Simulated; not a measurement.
**Simulated STM of honeycomb InAs on Ni(111)**

What would an STM show on honeycomb InAs on Ni(111) at several biases?

Method: plane-wave DFT, PBE-D3(BJ), built-in PAW, in the first sound run; inputs show where later runs differ.

**1. The starting structure**

The cell holds 14 atoms: 12 Ni, 1 As and 1 In. Its edges and angles: a = 4.360 Å, b = 4.360 Å, c = 26.057 Å, α = 90.0°, β = 90.0°, γ = 120.0°. Vacuum lies along c.

**2. Relaxation**

The structure is relaxed first, because levels and dipoles at a surface follow the positions of the outer atoms.

input.yaml

```yaml
crystal:
  lattice:
    - [4.36, 0.0, 0.0]
    - [-2.18, 3.7758707605, 0.0]
    - [0.0, 0.0, 26.0568188426]
  atoms:
    - { symbol: Ni, position: [0.0, 0.0, 0.3262101967], spin: 0.7 }
    - { symbol: Ni, position: [0.33333333, 0.66666667, 0.3262101967], spin: 0.7 }
    - { symbol: Ni, position: [0.66666667, 0.33333333, 0.3262101967], spin: 0.7 }
    - { symbol: Ni, position: [0.0, 0.33333333, 0.4042040976], spin: 0.7 }
    - { symbol: Ni, position: [0.33333333, 0.0, 0.4042040976], spin: 0.7 }
    - { symbol: Ni, position: [0.66666667, 0.66666667, 0.4042040976], spin: 0.7 }
    - { symbol: Ni, position: [0.0, 0.66666667, 0.4821979986], spin: 0.7 }
    - { symbol: Ni, position: [0.33333333, 0.33333333, 0.4821979986], spin: 0.7 }
    - { symbol: Ni, position: [0.66666667, 0.0, 0.4821979986], spin: 0.7 }
    - { symbol: Ni, position: [0.0, 0.0, 0.5601918995], spin: 0.7 }
    - { symbol: Ni, position: [0.33333333, 0.66666667, 0.5601918995], spin: 0.7 }
    - { symbol: Ni, position: [0.66666667, 0.33333333, 0.5601918995], spin: 0.7 }
    - { symbol: As, position: [0.66666667, 0.33333333, 0.648460541] }
    - { symbol: In, position: [0.33333333, 0.66666667, 0.6737898033] }
magnetization:
  spin_polarized: true
kpoints:
  mp_grid: { grid: [7, 7, 1] }
hamiltonian:
  xc: pbe
  dispersion: d3bj
scf:
  occupations: { method: fermi_dirac, width: 0.1 }
  convergence: { dr2_threshold: 1.0e-08 }
efield:
  axis: 3
  dipole_correction: true
  ramp_position: 0.97
  ramp_width: 0.06
relax:
  f_tol: 0.015
  max_steps: 90
  constraints: [{ sites: [0, 1, 2, 3, 4, 5] }]
output:
  write_potential: true
  write_density: true
  volumetric_format: npy
```

Run with:

```bash
dft run input.yaml --threads 4 --pin off --max-ram 12288MiB --backend cpu --events-out ev --progress --plain --runs-dir out
```

Numbers of over 12 decimals in the logs are rounded to 6 here.

What it wrote:

```text
Engine: dft, x86_64-unknown-linux-gnu
Pseudopotentials: kind: paw
Pseudopotential: Ni, paw, valence charge 18, recommended cutoff 420 eV (normal), Ni.paw
Pseudopotential: As, paw, valence charge 15, recommended cutoff 420 eV (normal), As.paw
Pseudopotential: In, paw, valence charge 13, recommended cutoff 420 eV (normal), In.paw
Functional definition: PBE
  parameter kappa = 0.804
  parameter beta = 0.066725
  exchange = pbe_x(kappa = kappa, mu = beta*pi^2/3)
  correlation = pbe_c(beta = beta)
Crystal: 14 atoms, lattice volume = 428.968 Å³
Basis set: ecut = 420 eV, 8421 PW (Γ), exchange–correlation on 60×60×360 points (8 copies of the dense FFT grid, shifted against one another)
Bands: 152, of which v1, the nominal top of the filled ones, is band 122 counted from 1 (121 counted from 0)
Symmetry: 3 space group operations
k-points: 9 of 49 (time reversal used)
Non-local potential: Ni, projectors of the file, l = 0: 3, l = 1: 2, l = 2: 3, l = 3: 1
Non-local potential: As, projectors of the file, l = 0: 2, l = 1: 2, l = 2: 3, l = 3: 1
Non-local potential: In, projectors of the file, l = 0: 2, l = 1: 2, l = 2: 2, l = 3: 2
PAW form: soft (Blöchl's): semilocal exchange-correlation on the pseudo side does not see the compensation charge
PAW one-centre angular grid: Ni, 590 points (default); XC on 64 Gauss nodes
PAW one-centre angular grid: As, 590 points (default); XC on 64 Gauss nodes
PAW one-centre angular grid: In, 590 points (default); XC on 64 Gauss nodes
Initial density: superposition of atomic densities (neutral atoms: chi_scale 0, normalization atom)
Starting moments: Σ|m| = 8.4 μB on 12 of 14 sites
Initial wavefunctions: pseudopotential atomic-orbital guess
Functional: x = pbe(κ = 0.804, μ = 0.219515), c = pbe(β = 0.066725)
SCF iter   1: F=—  HF=-80521.389800 eV  |F-HF|=—  |Δ(HF+E_count)|=         —  Δρ=2.09e-2 (↑1.28e-2 ↓2.09e-2)  dr2=3.39e1  dr2_m=4.69e-1  M=8.491 μB ∫|m|=8.947 μB  β_m=1.00  ethr=3.10e-3  p=0.000 e·Å  D=1.87e-7 V/Å  ΔV_dip=-0.00 eV  dr2_dipole=9.19e0  V_vac-E_F(+/−)=7.01/7.01 eV  ⟨swp⟩=9.3  Hψ=13099  notcnv=0  defer=169
Mixer restart at iter 1: flushing history
efield: sawtooth ramp at fractional position 0.9700 (set: `efield.ramp_position`, or a place that a band, a saddle search or an elastic batch's reference lends), width 0.0600; the density the first Hamiltonian is built on has a dipole p = 0.000 e·Å; the dipole correction subtracts the counter field D = 1.87e-7 V/Å, which shifts the + side's vacuum level by -0.00 eV against the − side's; the planar-averaged density in the ramp window peaks in size at 1.2e-5 e/Å³
preconditioner: auto → LDOS  [metal: Δε(μ)=0.009 eV  Ē_g=7.884 eV  σ=0.100 eV  W_gap=0.02  n_scr=110 (ndim 8)  ℏωp=21.1 eV  f_vac=0.538  D(μ)=25.88/eV (n_scr^D=242)]
spin=Collinear: LDOS preconditioning applied to the charge; magnetization (m = ρ↑ − ρ↓) channel mixes plain (no charge-response kernel on spin).
SCF iter   2: F=—  HF=-80523.193505 eV  |F-HF|=—  |Δ(HF+E_count)|=    1.80e0  Δρ=1.35e-2 (↑1.35e-2 ↓1.15e-2)  dr2=1.07e1  dr2_m=1.57e-2  M=8.194 μB ∫|m|=9.130 μB  β_m=0.36  ethr=3.10e-3  p=0.067 e·Å  D=2.82e-2 V/Å  ΔV_dip=-0.73 eV  dr2_dipole=3.47e0  V_vac-E_F(+/−)=5.55/6.28 eV  ⟨swp⟩=2.2  Hψ=4111  notcnv=0  defer=253
density mixer auto → msr1: a metal under ldos (density of states about μ 3.11 of a free-electron gas's, 110 screened modes)
SCF iter   3: F=—  HF=-80529.183711 eV  |F-HF|=—  |Δ(HF+E_count)|=    5.99e0  Δρ=6.17e-3 (↑3.49e-3 ↓6.17e-3)  dr2=1.57e0  dr2_m=3.00e-2  M=8.049 μB ∫|m|=9.305 μB  β_m=0.41  ethr=3.10e-3  p=0.136 e·Å  D=5.75e-2 V/Å  ΔV_dip=-1.50 eV  dr2_dipole=5.91e-1  V_vac-E_F(+/−)=4.15/5.65 eV  ⟨swp⟩=2.2  Hψ=3682  notcnv=0  defer=259
SCF iter   4: F=—  HF=-80531.949987 eV  |F-HF|=—  |Δ(HF+E_count)|=    2.77e0  Δρ=6.11e-3 (↑2.52e-3 ↓6.11e-3)  dr2=1.14e-1  dr2_m=5.65e-2  M=7.894 μB ∫|m|=9.276 μB  β_m=0.70  ethr=6.43e-4  p=0.171 e·Å  D=7.22e-2 V/Å  ΔV_dip=-1.88 eV  dr2_dipole=3.75e-3  V_vac-E_F(+/−)=3.44/5.32 eV  ⟨swp⟩=2.8  Hψ=3902  notcnv=0  defer=264
SCF iter   5: F=—  HF=-80532.774988 eV  |F-HF|=—  |Δ(HF+E_count)|=         —  Δρ=7.95e-3 (↑2.81e-3 ↓7.95e-3)  dr2=1.94e-1  dr2_m=7.81e-2  M=7.465 μB ∫|m|=8.725 μB  β_m=0.70  ethr=4.65e-5  p=0.133 e·Å  D=5.60e-2 V/Å  ΔV_dip=-1.46 eV  dr2_dipole=1.30e-3  V_vac-E_F(+/−)=3.72/5.18 eV  ⟨swp⟩=2.4  Hψ=4978  notcnv=0  defer=259
SCF iter   6: F=—  HF=-80532.839693 eV  |F-HF|=—  |Δ(HF+E_count)|=   6.47e-2  Δρ=2.17e-3 (↑1.69e-3 ↓2.17e-3)  dr2=1.90e-2  dr2_m=9.83e-3  M=7.357 μB ∫|m|=8.561 μB  β_m=0.84  ethr=4.65e-5  p=0.125 e·Å  D=5.28e-2 V/Å  ΔV_dip=-1.38 eV  dr2_dipole=1.43e-3  V_vac-E_F(+/−)=3.72/5.10 eV  ⟨swp⟩=2.1  Hψ=4386  notcnv=0  defer=260
SCF iter   7: F=—  HF=-80532.842335 eV  |F-HF|=—  |Δ(HF+E_count)|=   2.64e-3  Δρ=2.21e-3 (↑1.07e-3 ↓2.21e-3)  dr2=2.59e-2  dr2_m=1.43e-3  M=7.346 μB ∫|m|=8.535 μB  β_m=0.69  ethr=7.77e-6  p=0.128 e·Å  D=5.38e-2 V/Å  ΔV_dip=-1.40 eV  dr2_dipole=1.08e-5  V_vac-E_F(+/−)=3.62/5.03 eV  ⟨swp⟩=2.6  Hψ=5580  notcnv=0  defer=261
SCF iter   8: F=—  HF=-80532.836261 eV  |F-HF|=—  |Δ(HF+E_count)|=   6.07e-3  Δρ=8.26e-4 (↑7.75e-4 ↓8.26e-4)  dr2=6.23e-3  dr2_m=9.98e-5  M=7.339 μB ∫|m|=8.529 μB  β_m=0.58  ethr=7.77e-6  p=0.128 e·Å  D=5.41e-2 V/Å  ΔV_dip=-1.41 eV  dr2_dipole=9.77e-5  V_vac-E_F(+/−)=3.62/5.03 eV  ⟨swp⟩=2.2  Hψ=5117  notcnv=0  defer=261
SCF iter   9: F=—  HF=-80532.835577 eV  |F-HF|=—  |Δ(HF+E_count)|=   6.84e-4  Δρ=2.94e-4 (↑1.61e-4 ↓2.94e-4)  dr2=4.15e-4  dr2_m=9.71e-5  M=7.346 μB ∫|m|=8.537 μB  β_m=0.60  ethr=2.55e-6  p=0.129 e·Å  D=5.44e-2 V/Å  ΔV_dip=-1.42 eV  dr2_dipole=3.32e-5  V_vac-E_F(+/−)=3.61/5.03 eV  ⟨swp⟩=3.1  Hψ=5236  notcnv=0  defer=261
SCF iter  10: F=—  HF=-80532.835625 eV  |F-HF|=—  |Δ(HF+E_count)|=   4.89e-5  Δρ=1.63e-4 (↑6.96e-5 ↓1.63e-4)  dr2=9.60e-5  dr2_m=2.71e-5  M=7.348 μB ∫|m|=8.541 μB  β_m=0.61  ethr=1.70e-7  p=0.129 e·Å  D=5.45e-2 V/Å  ΔV_dip=-1.42 eV  dr2_dipole=3.19e-7  V_vac-E_F(+/−)=3.61/5.03 eV  ⟨swp⟩=2.2  Hψ=4051  notcnv=0  defer=261
SCF iter  11: F=—  HF=-80532.835612 eV  |F-HF|=—  |Δ(HF+E_count)|=   1.30e-5  Δρ=5.92e-5 (↑3.98e-5 ↓5.92e-5)  dr2=2.31e-5  dr2_m=2.25e-6  M=7.349 μB ∫|m|=8.542 μB  β_m=0.56  ethr=3.93e-8  p=0.129 e·Å  D=5.45e-2 V/Å  ΔV_dip=-1.42 eV  dr2_dipole=1.62e-6  V_vac-E_F(+/−)=3.61/5.03 eV  ⟨swp⟩=2.2  Hψ=4102  notcnv=0  defer=261
[...]
SCF iter   7: F=—  HF=-80532.908979 eV  |F-HF|=—  |Δ(HF+E_count)|=   5.50e-7  Δρ=1.21e-5 (↑9.34e-6 ↓1.21e-5)  dr2=2.76e-7  dr2_m=4.02e-7  M=7.253 μB ∫|m|=8.420 μB  β_m=0.71  ethr=9.84e-10  p=0.120 e·Å  D=5.07e-2 V/Å  ΔV_dip=-1.32 eV  dr2_dipole=2.20e-8  V_vac-E_F(+/−)=3.70/5.02 eV  ⟨swp⟩=2.1  Hψ=3869  notcnv=0  defer=268
SCF iter   8: F=—  HF=-80532.908980 eV  |F-HF|=—  |Δ(HF+E_count)|=   4.50e-7  Δρ=5.45e-6 (↑5.45e-6 ↓4.64e-6)  dr2=3.31e-7  dr2_m=4.78e-8  M=7.254 μB ∫|m|=8.420 μB  β_m=0.70  ethr=1.13e-10  p=0.120 e·Å  D=5.07e-2 V/Å  ΔV_dip=-1.32 eV  dr2_dipole=7.03e-8  V_vac-E_F(+/−)=3.70/5.02 eV  ⟨swp⟩=2.3  Hψ=4967  notcnv=0  defer=268
SCF iter   9: F=—  HF=-80532.908980 eV  |F-HF|=—  |Δ(HF+E_count)|=   4.38e-8  Δρ=3.29e-6 (↑3.29e-6 ↓2.63e-6)  dr2=8.19e-8  dr2_m=8.11e-9  M=7.254 μB ∫|m|=8.421 μB  β_m=0.63  ethr=1.13e-10  p=0.120 e·Å  D=5.07e-2 V/Å  ΔV_dip=-1.32 eV  dr2_dipole=2.57e-9  V_vac-E_F(+/−)=3.70/5.02 eV  ⟨swp⟩=2.1  Hψ=4394  notcnv=0  defer=268
SCF iter  10: F=—  HF=-80532.908980 eV  |F-HF|=—  |Δ(HF+E_count)|=   3.64e-8  Δρ=2.12e-6 (↑1.60e-6 ↓2.12e-6)  dr2=3.40e-8  dr2_m=1.48e-9  M=7.254 μB ∫|m|=8.421 μB  β_m=0.53  ethr=3.35e-11  p=0.120 e·Å  D=5.07e-2 V/Å  ΔV_dip=-1.32 eV  dr2_dipole=3.62e-10  V_vac-E_F(+/−)=3.70/5.02 eV  ⟨swp⟩=2.8  Hψ=5253  notcnv=0  defer=268
SCF iter  11: F=—  HF=-80532.908980 eV  |F-HF|=—  |Δ(HF+E_count)|=   9.84e-9  Δρ=4.68e-7 (↑4.68e-7 ↓2.77e-7)  dr2=2.00e-9  dr2_m=2.79e-10  M=7.254 μB ∫|m|=8.421 μB  β_m=0.52  ethr=1.39e-11  p=0.120 e·Å  D=5.07e-2 V/Å  ΔV_dip=-1.32 eV  dr2_dipole=4.91e-10  V_vac-E_F(+/−)=3.70/5.02 eV  ⟨swp⟩=2.9  Hψ=5015  notcnv=0  defer=268
SCF iter  12: F=—  HF=-80532.908980 eV  |F-HF|=—  |Δ(HF+E_count)|=   4.07e-9  Δρ=1.42e-6 (↑2.72e-7 ↓1.42e-6)  dr2=3.20e-8  dr2_m=1.42e-9  M=7.254 μB ∫|m|=8.421 μB  β_m=0.59  ethr=1.00e-12  p=0.120 e·Å  D=5.07e-2 V/Å  ΔV_dip=-1.32 eV  dr2_dipole=7.20e-9  V_vac-E_F(+/−)=3.70/5.02 eV  ⟨swp⟩=2.2  Hψ=4309  notcnv=0  defer=268
SCF iter  13: F=-80532.908980 eV  HF=-80532.908980 eV  |F-HF|=1.96e-9  |Δ(HF+E_count)|=  1.75e-10  Δρ=5.12e-7 (↑1.05e-7 ↓5.12e-7)  dr2=2.76e-9  dr2_m=2.15e-10  M=7.254 μB ∫|m|=8.421 μB  ethr=1.00e-12  p=0.120 e·Å  D=5.07e-2 V/Å  ΔV_dip=-1.32 eV  dr2_dipole=4.24e-10  V_vac-E_F(+/−)=3.70/5.02 eV  ⟨swp⟩=5.9  Hψ=15035  notcnv=0
SCF 5 converged in 13 iterations: F = -80532.908980 eV  dr2 = 2.76e-9
relax step   5: F+E_penalty+E_count = -80532.90897985 eV  Δ(F+E_penalty+E_count) = -7.305e-4 eV  max|allowed force component| = 9.217e-3 eV/Å  Δτ_max = 0.0444 Å  (13 SCF iters, accepted)
NSCF: frozen V_eff on 9 k-points
the band table was solved once a step of the walk had ended and its energy, with any forces and stress, was formed, with the checks that follow a solve (13217 applications of the Hamiltonian). They found nothing against the state; the energy, forces and stress were not computed again (output.eigenvalues in the input reference)
WARN: The output density's exchange-correlation potential varies sharply where the density is thin. Do not read a vacuum level from v_tot or v_xc, or from such a field of the output density. On a cell that repeats whose density bears no net charge and no dipole along the vacuum's axis use v_es (v_loc + v_h of the components); under efield.dipole_correction with no amplitude use v_es + v_field, which holds any externa [...]
SCF converged after 13 iterations
Magnetization: 7.2539 μB (125.6270 up, 118.3730 down)
Absolute magnetization: 8.4295 μB (∫|ρ↑−ρ↓|, with the PAW one-centre terms)
Spin contamination: 0.1385 ħ² per cell (⟨S²⟩ above its minimum at these occupations)
Per-site moments (μB) at R_I (Å): [(0.701738, 1.030615), (0.717423, 1.030615), (0.737911, 1.030615), (0.711453, 1.010139), (0.711453, 1.010139), (0.711453, 1.010139), (0.662791, 1.002604), (0.662791, 1.002604), (0.662791, 1.002604), (0.624597, 1.025914), (0.525367, 1.019866), (0.337143, 0.919580), (-0.00401929, 0.919580), (-0.012708, 1.082323)]
Free energy (F): -80532.908980 eV
Harris-Foulkes:  -80532.908980 eV  (|F-HF|=1.96e-9)
Internal energy: -80532.209215 eV  (E = F + TS)
E sigma→0 (E₀):  -80532.559097 eV
Entropy (-TS):   -0.699765 eV (-49.983 meV/atom)
Fermi energy:    4.158449 eV
Dipole field:    D = 0.050654 V/Å  (p = 0.120083 e·Å, saw-weighted, corrected)
Work function:   Φ+ = 3.6973 eV   Φ− = 5.0173 eV
Levels:          The Fermi level and band energies are counted from a zero that moves with the ramp; work functions are not
--- Per-component energies (eV) ---
  E_band       = -6835.006341
  E_kinetic    = 3726.091883
  E_local      = -620480.612128  (includes V_loc(G=0)·N_el)
  E_nonlocal   = 7340.539864
  E_hartree    = 305223.164996
  E_xc         = -1304.841748
  E_vxc        = -1480.527839  (∫ρ·V_xc dr)
  E_paw        = -25559.514978  (= ΣΔE_a)
  E_vpaw       = -6397.769994  (= ΣTr[D̂ρ^β])
  E_aug_tail   = 0.005809  (compensation charges beyond the density's cutoff)
  E_efield     = 0.003041  (sawtooth field / dipole correction)
  E_vefield    = 10.942522  (∫n·V_field dr)
  E_ewald      = 250527.997631
  E_disp       = -5.043586  (pairwise vdW)
  E_smearing   = -0.699765  (= −TS)
  E_closure    = -0.000000  (closes the sum)
  Σ components = -80532.908980   (vs F -80532.908980, Δ=0.00e0)
--- Forces (eV/Å), atoms counted from 1 ---
  atom   1  Ni    -0.00000000     0.00000000     0.28529463
  atom   2  Ni    -0.00000000     0.00000000     0.29977769
  atom   3  Ni    -0.00000000     0.00000000     0.28169102
  atom   4  Ni    -0.05791282     0.00853494    -0.29038425
  atom   5  Ni     0.03634788     0.04588650    -0.29038425
  atom   6  Ni     0.02156494    -0.05442144    -0.29038425
  atom   7  Ni     0.00021341    -0.00086760     0.00004609
  atom   8  Ni     0.00064466     0.00061861     0.00004609
  atom   9  Ni    -0.00085806     0.00024898     0.00004609
  atom  10  Ni     0.00000000    -0.00000000     0.00488114
  atom  11  Ni     0.00000000     0.00000000     0.00131425
  atom  12  Ni     0.00000000     0.00000000    -0.00122916
  atom  13  As     0.00000000     0.00000000     0.00851409
  atom  14  In    -0.00000000    -0.00000000    -0.00921722
  max |Σ_I F_I| component: 1.20e-5 eV/Å
--- Band table (eV; the first three rows and the last of 18) ---
  k-point 0 ↑: bands = [... 118 lower, 3.3855, 3.3980, 3.3980, 3.5322, 3.5467, 3.5467, 3.5801, 3.5801, ... 26 higher]
  k-point 1 ↑: bands = [... 118 lower, 3.4001, 3.4551, 3.4860, 3.5037, 3.5424, 3.5710, 3.6759, 4.4260, ... 26 higher]
  k-point 2 ↑: bands = [... 118 lower, 3.4536, 3.5121, 3.5342, 3.5616, 3.5897, 3.6225, 4.1141, 4.7136, ... 26 higher]
  k-point 8 ↓: bands = [... 118 lower, 4.0876, 4.1014, 4.2380, 4.2602, 4.2884, 4.3592, 4.3707, 4.3882, ... 26 higher]
--- Relaxed structure (5 steps of the walk, 5 accepted, 0 SCFs on fresh bases) ---
  F+E_penalty+E_count = -80532.90897985 eV   max|allowed force component| = 9.217e-3 eV/Å
  atoms:
    - { symbol: Ni, position: [0.0, 0.0, 0.326210] }
    - { symbol: Ni, position: [0.333333, 0.666667, 0.326210] }
    - { symbol: Ni, position: [0.666667, 0.333333, 0.326210] }
    - { symbol: Ni, position: [2.7755575615628914e-17, 0.333333, 0.4042040976] }
    - { symbol: Ni, position: [0.33333333, 0.0, 0.4042040976] }
    - { symbol: Ni, position: [0.66666667, 0.66666667, 0.4042040976] }
    - { symbol: Ni, position: [0.0020696, 0.669662, 0.480154] }
    - { symbol: Ni, position: [0.330338, 0.332408, 0.480154] }
    - { symbol: Ni, position: [0.667592, -0.0020696, 0.480154] }
    - { symbol: Ni, position: [0, 0, 0.557844] }
    - { symbol: Ni, position: [0.333333, 0.666667, 0.556983] }
    - { symbol: Ni, position: [0.666667, 0.333333, 0.554603] }
    - { symbol: As, position: [0.666667, 0.333333, 0.640158] }
    - { symbol: In, position: [0.333333, 0.666667, 0.668564] }
```

Elapsed: 3.2 min, on 4 threads of Intel Xeon Platinum 8488C (Sapphire Rapids), shared host; peak memory 2.1 GiB; 12 min of CPU time.

Relaxation path:

| step | energy less that of the first step (eV) | largest force component (eV/Å) |
| --- | --- | --- |
| 1 | 0.0000 | 0.5144 |
| 2 | -0.0533 | 0.2135 |
| 3 | -0.0712 | 0.0419 |
| 4 | -0.0726 | 0.0267 |
| 5 | -0.0734 | 0.0092 |

The run keeps the 3 symmetry operations that it works with, so distortions that break them were not tested.

The atoms that moved most (Å):

| atom | dx | dy | dz | length |
| --- | --- | --- | --- | --- |
| As13 | 0.000 | 0.000 | -0.216 | 0.216 |
| Ni12 | 0.000 | 0.000 | -0.146 | 0.146 |
| In14 | 0.000 | 0.000 | -0.136 | 0.136 |
| Ni11 | 0.000 | 0.000 | -0.084 | 0.084 |
| Ni10 | 0.000 | 0.000 | -0.061 | 0.061 |
| Ni9 | 0.009 | -0.008 | -0.053 | 0.055 |
| Ni7 | 0.002 | 0.011 | -0.053 | 0.055 |
| Ni8 | -0.011 | -0.003 | -0.053 | 0.055 |

Final coordinates:

```cif
data_structure
_symmetry_space_group_name_H-M 'P 1'
_symmetry_Int_Tables_number 1
_cell_length_a 4.3600
_cell_length_b 4.3600
_cell_length_c 26.0568
_cell_angle_alpha 90.000
_cell_angle_beta 90.000
_cell_angle_gamma 120.000
_cell_volume 428.97
loop_
_atom_site_label
_atom_site_type_symbol
_atom_site_fract_x
_atom_site_fract_y
_atom_site_fract_z
_atom_site_occupancy
Ni1 Ni 0.00000 0.00000 0.32621 1
Ni2 Ni 0.33333 0.66667 0.32621 1
Ni3 Ni 0.66667 0.33333 0.32621 1
Ni4 Ni 0.00000 0.33333 0.40420 1
Ni5 Ni 0.33333 0.00000 0.40420 1
Ni6 Ni 0.66667 0.66667 0.40420 1
Ni7 Ni 0.00207 0.66966 0.48015 1
Ni8 Ni 0.33034 0.33241 0.48015 1
Ni9 Ni 0.66759 0.99793 0.48015 1
Ni10 Ni 0.00000 0.00000 0.55784 1
Ni11 Ni 0.33333 0.66667 0.55698 1
Ni12 Ni 0.66667 0.33333 0.55460 1
As13 As 0.66667 0.33333 0.64016 1
In14 In 0.33333 0.66667 0.66856 1
```

Numbers from this step:

```yaml
energy_at_zero_smearing: -80532.5591 eV
total_moment: 7.254 μB
work_function_upper_face: 3.697 eV
work_function_lower_face: 5.017 eV
dipole_along_the_normal: 0.1201 e·Å
step_between_the_vacuum_levels: -1.320 eV
```

Site moment by atom:

| atom | site moment (μB) |
| --- | --- |
| Ni1 | 0.702 |
| Ni2 | 0.717 |
| Ni3 | 0.738 |
| Ni4 | 0.711 |
| Ni5 | 0.711 |
| Ni6 | 0.711 |
| Ni7 | 0.663 |
| Ni8 | 0.663 |
| Ni9 | 0.663 |
| Ni10 | 0.625 |
| Ni11 | 0.525 |
| Ni12 | 0.337 |
| As13 | -0.004 |
| In14 | -0.013 |

The relaxation took 5 steps and lowered the energy by 0.073 eV; the largest force on the free atoms ends at 0.0092 eV/Å.

The work function of the upper face is 3.70 eV.

(Part 1 of 5 ends here.)

[Logs are printed without paths, hosts, clocks, repeated set-up lines and the standing remarks that a program may print on its own settings, such as how far it seeks lower states.]

[Hosts, paths, dates, database ids (printed as entryN), source tags and the programs' standing remarks are cut or masked in the printed files.]
